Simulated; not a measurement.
The crystal is MoSeS (2H monolayer).

The cell holds 3 atoms: 1 Mo, 1 S and 1 Se. Cell: a = 3.217 Å, b = 3.217 Å, c = 29.700 Å, α = 90.0°, β = 90.0°, γ = 120.0°. Vacuum lies along c.

```xyz
3
Lattice="3.2169 0.0000 0.0000 -1.6084 2.7859 0.0000 0.0000 0.0000 29.7000" Properties=species:S:1:pos:R:3
Mo    0.0000    1.8573   14.9378
S     1.6084    0.9286   16.4715
Se    1.6084    0.9286   13.2285
```

The structure was relaxed with PBE-D3(BJ). The runs that relaxed it are not among those shown.

Gaps computed with an electronic-structure code without a self-energy: PBE 1.67 eV and HSE06 2.14 eV.

Q: Estimate the G0W0@PBE gap with 9×9×1 mesh, 353 empty bands, screening to 70 eV, PAW set soft_1 files.

About 2.37 eV: on its mesh the run moves the gap from 1.67 eV by +0.70 eV. A band edge moves to another state on the way. Among the scalar-relativistic levels given, HSE06 is nearest (−0.23 eV). Bands and cutoff are finite, so the gap is not at the basis limit. The miss can reach some tenths of an eV and take either sign; the mesh is an error of its own. The mesh in the plane is coarse for a sheet; gap and any exciton binding can still move on denser ones. The many-body steps are scalar-relativistic: spin-orbit coupling is not in them.

Wall times of the underlying runs (MoSeS, 3 atoms, k-mesh 9×9×1, cutoff 420 eV), all on 1 × NVIDIA H100 80GB HBM3 (shared by up to 6 runs) with 2 threads of AMD EPYC 7R13 (Zen 3), shared host:

| run | level | empty bands | screening cutoff | frequencies | wall time |
| --- | --- | --- | --- | --- | --- |
| SCF and bands | PBE | – | – | – | 6.9 s |
| G0W0 | PBE | 353 | 70 eV | contour deformation | 52 s |
| SCF and bands | HSE06 | – | – | – | 34 s |

[Paths, hosts, dates, memory and timing lines, banners, echoed tables and standing remarks are left out of the program output.]

[Logs are printed without paths, hosts, clocks, repeated set-up lines and the standing remarks that a program may print on its own settings, such as how far it seeks lower states.]

[Runs of the session that timed out or met a known fault of the program may be left out.]

[Cells called generated may have been cut or substituted from an entry of the Crystallography Open Database or the Materials Project.]

[Hosts, paths, dates, database ids (printed as entryN), source tags and the programs' standing remarks are cut or masked in the printed files.]
